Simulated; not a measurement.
# 3-layer alpha-Ga2S3 ferroelectric layer (AB) in a perpendicular field, part 2 of 3

Aim: how the 3-layer alpha-Ga2S3 ferroelectric layer (AB) screens a field along its normal, and what the field does to its bands. A positive field points along +c.

Plane-wave DFT, PBE-D3(BJ), built-in PAW.

So far. Step 2 (Relaxing the slab): The lattice constant a goes from 3.650 to 3.604 Å.

**3. Single point, field 0, start network**

A sawtooth potential applies the field, turning back in the middle of the vacuum. With the dipole correction the typed value is the field outside the slab. The induced dipole is small, so the SCF threshold is tight.

The cell differs from the one that the last finished run ended in (c 80.213 → 41.868 Å).

input.yaml

```yaml
crystal:
  lattice:
    - [3.6037820236, 0.0, 0.0]
    - [-1.8018910118, 3.1209667822, 0.0]
    - [0.0, 0.0, 41.8677583171]
  atoms:
    - { symbol: S, position: [0.0, 0.0, 0.2149625478] }
    - { symbol: Ga, position: [0.3333333333, 0.6666666667, 0.240237674] }
    - { symbol: S, position: [0.3333333333, 0.6666666667, 0.292911055] }
    - { symbol: Ga, position: [0.6666666667, 0.3333333333, 0.3293199887] }
    - { symbol: S, position: [0.0, 0.0, 0.3568014569] }
    - { symbol: S, position: [0.6666666667, 0.3333333333, 0.4300753282] }
    - { symbol: Ga, position: [0.0, 0.0, 0.4550660513] }
    - { symbol: S, position: [0.0, 0.0, 0.5078283472] }
    - { symbol: Ga, position: [0.3333333333, 0.6666666667, 0.5440873591] }
    - { symbol: S, position: [0.6666666667, 0.3333333333, 0.5716187987] }
    - { symbol: S, position: [0.0, 0.0, 0.6431690714] }
    - { symbol: Ga, position: [0.3333333333, 0.6666666667, 0.6681761752] }
    - { symbol: S, position: [0.3333333333, 0.6666666667, 0.7209552656] }
    - { symbol: Ga, position: [0.6666666667, 0.3333333333, 0.7574933622] }
    - { symbol: S, position: [0.0, 0.0, 0.7850374522] }
kpoints:
  mp_grid: { grid: [18, 18, 1] }
  band_path:
    path: [[0, 0, 0], [0.5, 0, 0], [0.33333333, 0.33333333, 0], [0, 0, 0]]
    npoints: 16
hamiltonian:
  xc: pbe
  dispersion: d3bj
scf:
  occupations: { method: fermi_dirac, width: 0.02585 }
  convergence: { dr2_threshold: 1.0e-10 }
efield:
  axis: 3
  dipole_correction: true
  ramp_position: 0.97
  ramp_width: 0.06
  amplitude: 0
output:
  dos: { projected: true, e_range: [-6, 5] }
  write_potential: true
  write_density: true
  volumetric_format: npy
  elf: true
```

Command:

```bash
$ dft run input.yaml --threads 8 --pin off --max-ram 12288MiB --backend cpu --events-out ev --progress --plain --runs-dir out
```

Numbers of over 12 decimals in the logs are rounded to 6 here.

What it wrote:

```text
[...]
Crystal: 15 atoms, lattice volume = 470.899 Å³
Basis set: ecut = 420 eV, 9067 PW (Γ)
Bands: 81, of which v1, the nominal top of the filled ones, is band 66 counted from 1 (65 counted from 0)
Symmetry: 6 space group operations
[...]
k-points: 37 of 324 (time reversal used)
[...]
SCF iter   1: F=—  HF=-30829.865680 eV  |F-HF|=—  |Δ(HF+E_count)|=         —  Δρ=1.63e-3  dr2=4.31e-1  ethr=1.77e-3  p=-0.032 e·Å  D=-1.22e-2 V/Å  ΔV_dip=0.51 eV  dr2_dipole=5.30e-1  V_vac-E_F(+/−)=5.54/5.03 eV  ⟨swp⟩=7.1  Hψ=12577  notcnv=0  defer=37
efield: sawtooth ramp at fractional position 0.9700 (set: `efield.ramp_position`, or a place that a band, a saddle search or an elastic batch's reference lends), width 0.0600; the density the first Hamiltonian is built on has a dipole p = -0.032 e·Å; the dipole correction subtracts the counter field D = -1.22e-2 V/Å, which shifts the + side's vacuum level by +0.51 eV against the − side's; the planar-averaged density in the ramp window peaks in size at 1.4e-5 e/Å³
[...]
SCF iter   2: F=—  HF=-30831.104417 eV  |F-HF|=—  |Δ(HF+E_count)|=    1.24e0  Δρ=2.62e-2  dr2=3.27e2  ethr=3.26e-4  p=-0.319 e·Å  D=-1.23e-1 V/Å  ΔV_dip=5.13 eV  dr2_dipole=3.90e2  V_vac-E_F(+/−)=7.50/2.36 eV  ⟨swp⟩=3.2  Hψ=4477  notcnv=0  defer=368  recentre
[...]
SCF iter  27: F=-30829.746902 eV  HF=-30829.746902 eV  |F-HF|=1.09e-10  |Δ(HF+E_count)|=  1.06e-10  Δρ=6.57e-8  dr2=2.23e-11  ethr=1.00e-12  p=-0.201 e·Å  D=-7.71e-2 V/Å  ΔV_dip=3.23 eV  dr2_dipole=5.14e-15  V_vac-E_F(+/−)=6.79/3.56 eV  ⟨swp⟩=15.6  Hψ=13540  notcnv=0
SCF 1 converged in 27 iterations: F = -30829.746902 eV  dr2 = 2.23e-11
[...]
NSCF: frozen V_eff on 49 k-points
efield: sawtooth ramp at fractional position 0.9700 (kept from the solve that this one continues, or follows in the run), width 0.0600; the density the first Hamiltonian is built on has a dipole p = -0.201 e·Å; the dipole correction subtracts the counter field D = -7.71e-2 V/Å, which shifts the + side's vacuum level by +3.23 eV against the − side's; the planar-averaged density in the ramp window peaks in size at 3.9e-6 e/Å³
[...]
SCF converged after 27 iterations
Free energy (F): -30829.746902 eV
[...]
Internal energy: -30829.744065 eV  (E = F + TS)
E sigma→0 (E₀):  -30829.745483 eV
Entropy (-TS):   -0.002837 eV (-0.189 meV/atom)
Fermi energy:    2.749422 eV
Dipole field:    D = -0.077144 V/Å  (p = -0.200755 e·Å, saw-weighted, corrected)
Work function:   Φ+ = 6.7866 eV   Φ− = 3.5567 eV
Levels:          The Fermi level and band energies are counted from a zero that moves with the ramp; work functions are not
[...]
--- Band table (eV; the first three rows and the last of 37) ---
  k-point 0: bands = [... 62 lower, 2.4200, 2.4200, 2.5339, 2.5339, 2.7349, 3.6718, 4.2214, 4.5572, ... 11 higher]
  k-point 1: bands = [... 62 lower, 2.1043, 2.2480, 2.4824, 2.6397, 2.9272, 3.8683, 4.3590, 4.7581, ... 11 higher]
  k-point 2: bands = [... 62 lower, 1.8560, 1.9853, 2.2092, 2.7163, 3.3231, 4.2616, 4.5702, 5.1565, ... 11 higher]
  k-point 36: bands = [... 62 lower, 0.5110, 0.8293, 1.3482, 2.3241, 3.4818, 4.1813, 4.3875, 5.2080, ... 11 higher]
```

Run time: 2 min. Hardware: 8 threads of Arm Neoverse N1, shared host; peak memory 2.9 GiB.

The column dr2 measures how far the density is from self-consistency, as an energy; F and HF (Harris–Foulkes) agree once it is small.

Numbers from this step:

| Property | Result |
| --- | --- |
| energy at zero smearing | -30829.7455 eV |
| work function, upper face | 6.787 eV |
| work function, lower face | 3.557 eV |
| dipole along the normal | -0.2008 e·Å |
| step between the vacuum levels | 3.230 eV |

Running mean over a fixed 2.8 Å (it still follows the layers) of the planar mean; the ramp of the sawtooth is left out. The electron's electrostatic potential energy less the Fermi level by z:

z (Å), electron's electrostatic potential energy less the Fermi level (eV) and a bar from the least value:
```
        4       3.56 ######################
        5       3.56 ######################
        6       3.52 ######################
        7       2.83 #####################
        8      -1.19 ###########
        9      -5.40 #
       10      -6.03 
       11      -4.12 ####
       12      -3.36 ######
       13      -5.38 ##
       14      -6.04 
       15      -3.69 ######
       16      -0.20 ##############
       17      -0.68 #############
       18      -4.48 ####
       19      -5.13 ##
       20      -3.22 #######
       21      -2.48 ########
       22      -4.52 ####
       23      -5.16 ##
       24      -2.78 ########
       25       0.53 ###############
       26      -0.18 ##############
       27      -3.82 #####
       28      -4.04 #####
       29      -2.21 #########
       30      -1.58 ##########
       31      -3.72 #####
       32      -4.15 ####
       33      -1.52 ###########
       34       2.82 #####################
       35       6.31 #############################
       36       6.77 ##############################
       37       6.79 ##############################
       38       6.79 ##############################
```

The density of states has structure finer than the step of the table below, so its rows give means over 0.25 eV, whole bins alone (the curve runs from -6 to 1.99 eV). Peaks (eV: height): -4.400: 12.3, -4.290: 12.0, -4.150: 15.7, -3.710: 12.0, -2.330: 14.9, -2.250: 13.0, -1.400: 13.7.

Table of density of states by energy, zero at the Fermi level; means over each step:

energy (eV), density of states (states/eV a cell) and a bar:
```
    -5.75        4.4 #########
    -5.50        5.4 ############
    -5.25        6.3 ###############
    -5.00        7.5 ##################
    -4.75        6.0 ##############
    -4.50        9.0 ######################
    -4.25       10.6 ###########################
    -4.00       10.0 #########################
    -3.75        9.6 ########################
    -3.50        9.6 ########################
    -3.25        9.2 #######################
    -3.00        8.8 ######################
    -2.75        8.8 ######################
    -2.50        8.5 #####################
    -2.25       11.7 ##############################
    -2.00        8.6 #####################
    -1.75        6.1 ##############
    -1.50        6.1 ##############
    -1.25        6.8 ################
    -1.00        6.0 ##############
    -0.75        2.6 ####
    -0.50        4.9 ###########
    -0.25        3.0 #####
     0.00        1.2 
     0.25        1.1 
     0.50        1.8 ##
     0.75        3.5 #######
     1.00        3.8 ########
     1.25        3.1 ######
     1.50        4.7 ##########
     1.75        6.5 ###############
```

Projected DOS per atom over height of the atomic layer and energy from the Fermi level. Layers: S Ga S Ga S S Ga S Ga S S Ga S Ga S from below.

Values in states/eV, 22 rows by 15 columns, each cell a mean:
```
0.25 0.61 0.28 0.41 0.26 0.68 1.00 0.35 0.78 0.51 0.05 0.09 0.03 0.09 0.06
0.51 0.80 0.40 0.35 0.22 0.34 0.54 0.18 0.46 0.28 0.01 0.02 0.00 0.00 0.00
0.52 0.75 0.29 0.42 0.29 0.14 0.23 0.06 0.24 0.14 0.01 0.01 0.00 0.00 0.00
0.60 0.93 0.30 0.72 0.44 0.01 0.02 0.01 0.00 0.00 0.00 0.00 0.00 0.00 0.00
0.24 0.39 0.11 0.33 0.20 0.00 0.01 0.00 0.00 0.00 0.00 0.00 0.00 0.00 0.00
0.07 0.12 0.03 0.13 0.08 0.00 0.00 0.00 0.00 0.00 0.02 0.01 0.49 0.02 0.42
0.00 0.00 0.00 0.00 0.00 0.00 0.00 0.00 0.00 0.01 0.15 0.06 2.13 0.11 2.06
0.00 0.00 0.00 0.00 0.00 0.01 0.00 0.07 0.00 0.08 0.19 0.08 0.92 0.12 1.72
0.00 0.00 0.00 0.00 0.00 0.08 0.04 1.39 0.06 1.21 0.39 0.10 0.96 0.21 1.74
0.00 0.00 0.01 0.00 0.02 0.16 0.06 1.54 0.12 2.01 0.37 0.08 0.70 0.22 0.85
0.03 0.01 0.51 0.02 0.44 0.26 0.08 0.90 0.18 1.61 0.60 0.14 0.81 0.30 0.84
0.14 0.07 2.03 0.11 2.06 0.38 0.10 0.87 0.22 1.18 1.19 0.18 1.02 0.44 0.85
0.13 0.07 0.88 0.14 1.61 0.43 0.10 0.75 0.25 0.81 1.42 0.24 0.69 0.38 0.66
0.22 0.07 0.85 0.19 1.45 0.86 0.15 0.95 0.37 0.87 1.45 0.34 0.35 0.23 0.39
0.29 0.06 0.87 0.23 0.99 1.56 0.22 0.92 0.43 0.75 1.15 0.38 0.61 0.32 0.48
0.70 0.11 0.93 0.30 0.85 1.53 0.30 0.56 0.34 0.64 1.33 0.48 0.75 0.38 0.55
1.36 0.17 1.04 0.46 0.84 1.25 0.37 0.31 0.17 0.32 1.09 0.55 1.15 0.51 0.50
1.64 0.26 0.61 0.36 0.67 1.11 0.39 0.79 0.40 0.66 0.64 0.33 0.50 0.28 0.27
1.55 0.38 0.36 0.23 0.41 1.15 0.49 0.60 0.30 0.43 0.38 0.18 0.08 0.10 0.10
1.12 0.36 0.43 0.24 0.42 0.97 0.54 1.30 0.62 0.62 0.14 0.07 0.10 0.14 0.13
1.31 0.51 0.87 0.44 0.70 0.51 0.24 0.14 0.12 0.12 0.09 0.05 0.14 0.23 0.19
1.13 0.59 1.14 0.51 0.51 0.22 0.10 0.08 0.11 0.11 0.10 0.08 0.24 0.43 0.32
```
Columns: height of the atomic layer (Å) from 9 to 32.9 (not evenly spaced); rows upwards: energy from the Fermi level (eV) from -5.96 to 1.96.

The electronic bands at the labelled points (eV, zero at the Fermi level):

```
  point  band 63  band 64  band 65  band 66  band 67  band 68  band 69  band 70
      Γ    -0.33    -0.33    -0.22    -0.22    -0.01     0.92     1.47     1.81
halfway    -1.35    -1.01    -0.88    -0.08     0.72     1.34     1.64     2.19
      M    -1.76    -1.21    -0.86    -0.29    -0.01     0.41     0.93     1.33
halfway    -2.20    -1.50    -1.26    -0.48     0.66     1.14     1.58     2.08
      K    -2.24    -1.92    -1.40    -0.43     0.73     1.43     1.64     2.46
halfway    -1.45    -1.11    -0.85    -0.59     1.16     1.75     2.08     2.62
      Γ    -0.33    -0.33    -0.22    -0.22    -0.01     0.92     1.47     1.81
```

ELF in the ca plane at fractional y = 1.000, with atoms of S and Ga within 0.2 Å of it. It is the smooth field of the valence electrons, not physical close to the nuclei.

Ten even steps from '0' (0.00) to '9' (0.93), each cell a mean:
```
00000000000000147999526862000000026862699610
00000000000000125799888852001221115888898300
00000000000000002467777532124665223577764002
00000000000000000012233222246887422233210015
00000000000000000000122222347898522221100016
00000000000000000134555322236787422355531004
00000000000000013678888742113443114788886101
00000000000000136899768862000110025886899500
00000000000000247999305862000000026740499610
```
Columns run along c (16.0 Å, from fractional 0.04 to 0.42 of the cell), rows up along a (3.6 Å). Atoms in or near the plane, at fractional coordinates: S at (0.21, 0.00), S at (0.36, 0.00).

Valence density in the ca plane at fractional y = 1.000, with atoms of S and Ga within 0.2 Å of it. It is the smooth field of the valence electrons, not physical close to the nuclei.

Values in units of 1e-1 e/Å³, 5 rows by 16 columns, each cell a mean:
```
0.0 0.0 0.0 0.0 0.0 0.1 2.4 9.0 6.7 0.8 0.5 0.7 3.2 9.1 6.0 0.5
0.0 0.0 0.0 0.0 0.0 0.0 0.6 3.1 3.0 1.1 1.8 2.4 2.3 3.6 1.4 0.5
0.0 0.0 0.0 0.0 0.0 0.0 0.2 1.1 2.2 1.5 2.9 3.8 2.4 1.5 0.5 0.6
0.0 0.0 0.0 0.0 0.0 0.0 0.9 4.9 3.9 1.0 1.4 1.7 2.4 5.5 2.3 0.5
0.0 0.0 0.0 0.0 0.0 0.1 2.9 8.4 7.2 0.7 0.4 0.5 3.6 8.1 7.0 0.5
```
Columns run along c (16.0 Å, from fractional 0.04 to 0.42 of the cell), rows up along a (3.6 Å). Atoms in or near the plane, at fractional coordinates: S at (0.21, 0.00), S at (0.36, 0.00).

Electrostatic potential energy in the ca plane at fractional y = 1.000, with atoms of S and Ga within 0.2 Å of it. With pseudopotentials it is smooth inside the atoms' cores, unlike the true potential.

Ten even steps from '0' (-34 eV) to '9' (8 eV), each cell a mean:
```
99999999999999999972000589999999998400038999
99999999999999999986324789999999998742379999
99999999999999999998877888999999888888899999
99999999999999999999988778899888877889999999
99999999999999999999988777898888877789999999
99999999999999999999888778899888888888999999
99999999999999999998656888999999988876689999
99999999999999999984001689999999998610058999
99999999999999999971010489999999998302028999
```
Columns run along c (16.0 Å, from fractional 0.04 to 0.42 of the cell; values clipped at the 3rd and 97th percentile), rows up along a (3.6 Å). Atoms in or near the plane, at fractional coordinates: S at (0.21, 0.00), S at (0.36, 0.00).

The work function of the upper face is 6.79 eV.

**4. Atoms held, field 0.1 V/Å**

Changes to input.yaml since step 3:

```diff
@@ -37,5 +37,4 @@
   ramp_width: 0.06
-  amplitude: 0
+  amplitude: 0.1
 output:
-  dos: { projected: true, e_range: [-6, 5] }
   write_potential: true
@@ -43,2 +42 @@
   volumetric_format: npy
-  elf: true
```

What it wrote:

```text
[...]
Crystal: 15 atoms, lattice volume = 470.899 Å³
Basis set: ecut = 420 eV, 9067 PW (Γ)
Bands: 81, of which v1, the nominal top of the filled ones, is band 66 counted from 1 (65 counted from 0)
Symmetry: 6 space group operations
[...]
k-points: 37 of 324 (time reversal used)
[...]
k-point 0: bands = [... 62 lower, 2.4263, 2.4263, 2.5433, 2.5433, 2.7126, 3.6723, 4.2186, 4.5643, ... 11 higher]
  k-point 1: bands = [... 62 lower, 2.1144, 2.2556, 2.4899, 2.6477, 2.9048, 3.8689, 4.3561, 4.7651, ... 11 higher]
  k-point 2: bands = [... 62 lower, 1.8692, 1.9934, 2.2178, 2.7240, 3.3012, 4.2620, 4.5674, 5.1633, ... 11 higher]
  k-point 36: bands = [... 62 lower, 0.5119, 0.8402, 1.3524, 2.3399, 3.4716, 4.1668, 4.3870, 5.2114, ... 11 higher]
[key lines of the parts left out:]
SCF converged after 36 iterations
Free energy (F): -30829.734759 eV
Fermi energy:    2.749483 eV
Dipole field:    D = -0.016171 V/Å  (p = -0.042082 e·Å, saw-weighted, corrected)
```

The job ended after 2.3 min (8 threads; peak memory 2.6 GiB).

The dipole is -0.0421 e·Å, 0.159 e·Å from its value without field.

**5. Single point, field -0.1 V/Å**

Changes to input.yaml since step 4:

```diff
@@ -37,3 +37,3 @@
   ramp_width: 0.06
-  amplitude: 0.1
+  amplitude: -0.1
 output:
```

What it wrote:

```text
[...]
Crystal: 15 atoms, lattice volume = 470.899 Å³
Basis set: ecut = 420 eV, 9067 PW (Γ)
Bands: 81, of which v1, the nominal top of the filled ones, is band 66 counted from 1 (65 counted from 0)
Symmetry: 6 space group operations
[...]
k-points: 37 of 324 (time reversal used)
[...]
k-point 0: bands = [... 62 lower, 2.4115, 2.4115, 2.5235, 2.5235, 2.7576, 3.6711, 4.2246, 4.5489, ... 11 higher]
  k-point 1: bands = [... 62 lower, 2.0924, 2.2385, 2.4734, 2.6301, 2.9501, 3.8674, 4.3624, 4.7498, ... 11 higher]
  k-point 2: bands = [... 62 lower, 1.8414, 1.9754, 2.1991, 2.7072, 3.3454, 4.2609, 4.5735, 5.1485, ... 11 higher]
  k-point 36: bands = [... 62 lower, 0.5104, 0.8169, 1.3433, 2.3067, 3.4925, 4.1955, 4.3886, 5.2042, ... 11 higher]
[key lines of the parts left out:]
SCF converged after 35 iterations
Free energy (F): -30829.774904 eV
Fermi energy:    2.749196 eV
Dipole field:    D = -0.138046 V/Å  (p = -0.359245 e·Å, saw-weighted, corrected)
```

Wall time 2.2 min (8 threads); peak memory 2.6 GiB.

The dipole is -0.359 e·Å, -0.158 e·Å from its value without field, and the gap 0.030 eV.

**6. Atoms held, field 0.2 V/Å**

Changes to input.yaml since step 5:

```diff
@@ -37,3 +37,3 @@
   ramp_width: 0.06
-  amplitude: -0.1
+  amplitude: 0.2
 output:
```

What it wrote:

```text
[...]
Crystal: 15 atoms, lattice volume = 470.899 Å³
Basis set: ecut = 420 eV, 9067 PW (Γ)
Bands: 81, of which v1, the nominal top of the filled ones, is band 66 counted from 1 (65 counted from 0)
Symmetry: 6 space group operations
[...]
k-points: 37 of 324 (time reversal used)
[...]
k-point 0: bands = [... 62 lower, 2.4310, 2.4310, 2.5520, 2.5520, 2.6901, 3.6725, 4.2157, 4.5705, ... 11 higher]
  k-point 1: bands = [... 62 lower, 2.1232, 2.2620, 2.4966, 2.6548, 2.8822, 3.8692, 4.3533, 4.7713, ... 11 higher]
  k-point 2: bands = [... 62 lower, 1.8813, 2.0003, 2.2255, 2.7306, 3.2790, 4.2621, 4.5646, 5.1691, ... 11 higher]
  k-point 36: bands = [... 62 lower, 0.5129, 0.8499, 1.3560, 2.3547, 3.4617, 4.1517, 4.3868, 5.2142, ... 11 higher]
[key lines of the parts left out:]
SCF converged after 34 iterations
Free energy (F): -30829.738490 eV
Fermi energy:    2.749423 eV
Dipole field:    D = 0.044850 V/Å  (p = 0.116715 e·Å, saw-weighted, corrected)
```

Elapsed: 2.3 min, on 8 threads; peak memory 2.7 GiB; 18 min of CPU time.

The dipole is 0.117 e·Å, 0.317 e·Å from its value without field.

(Part 2 of 3 ends here.)

[Logs are printed without paths, hosts, clocks, repeated set-up lines and the standing remarks that a program may print on its own settings, such as how far it seeks lower states.]

[Hosts, paths, dates, database ids (printed as entryN), source tags and the programs' standing remarks are cut or masked in the printed files.]

[Maps of the electrostatic potential energy from the program leave out the sawtooth potential of an applied field or a dipole correction, so their vacuum need not be flat; planar profiles and work functions include it.]

[The density of states shown here was stored with 400 of the rows of the run's finer table, so its peaks can read low, often by over a quarter, or be missed, and its means over a window can be off by a tenth or more.]
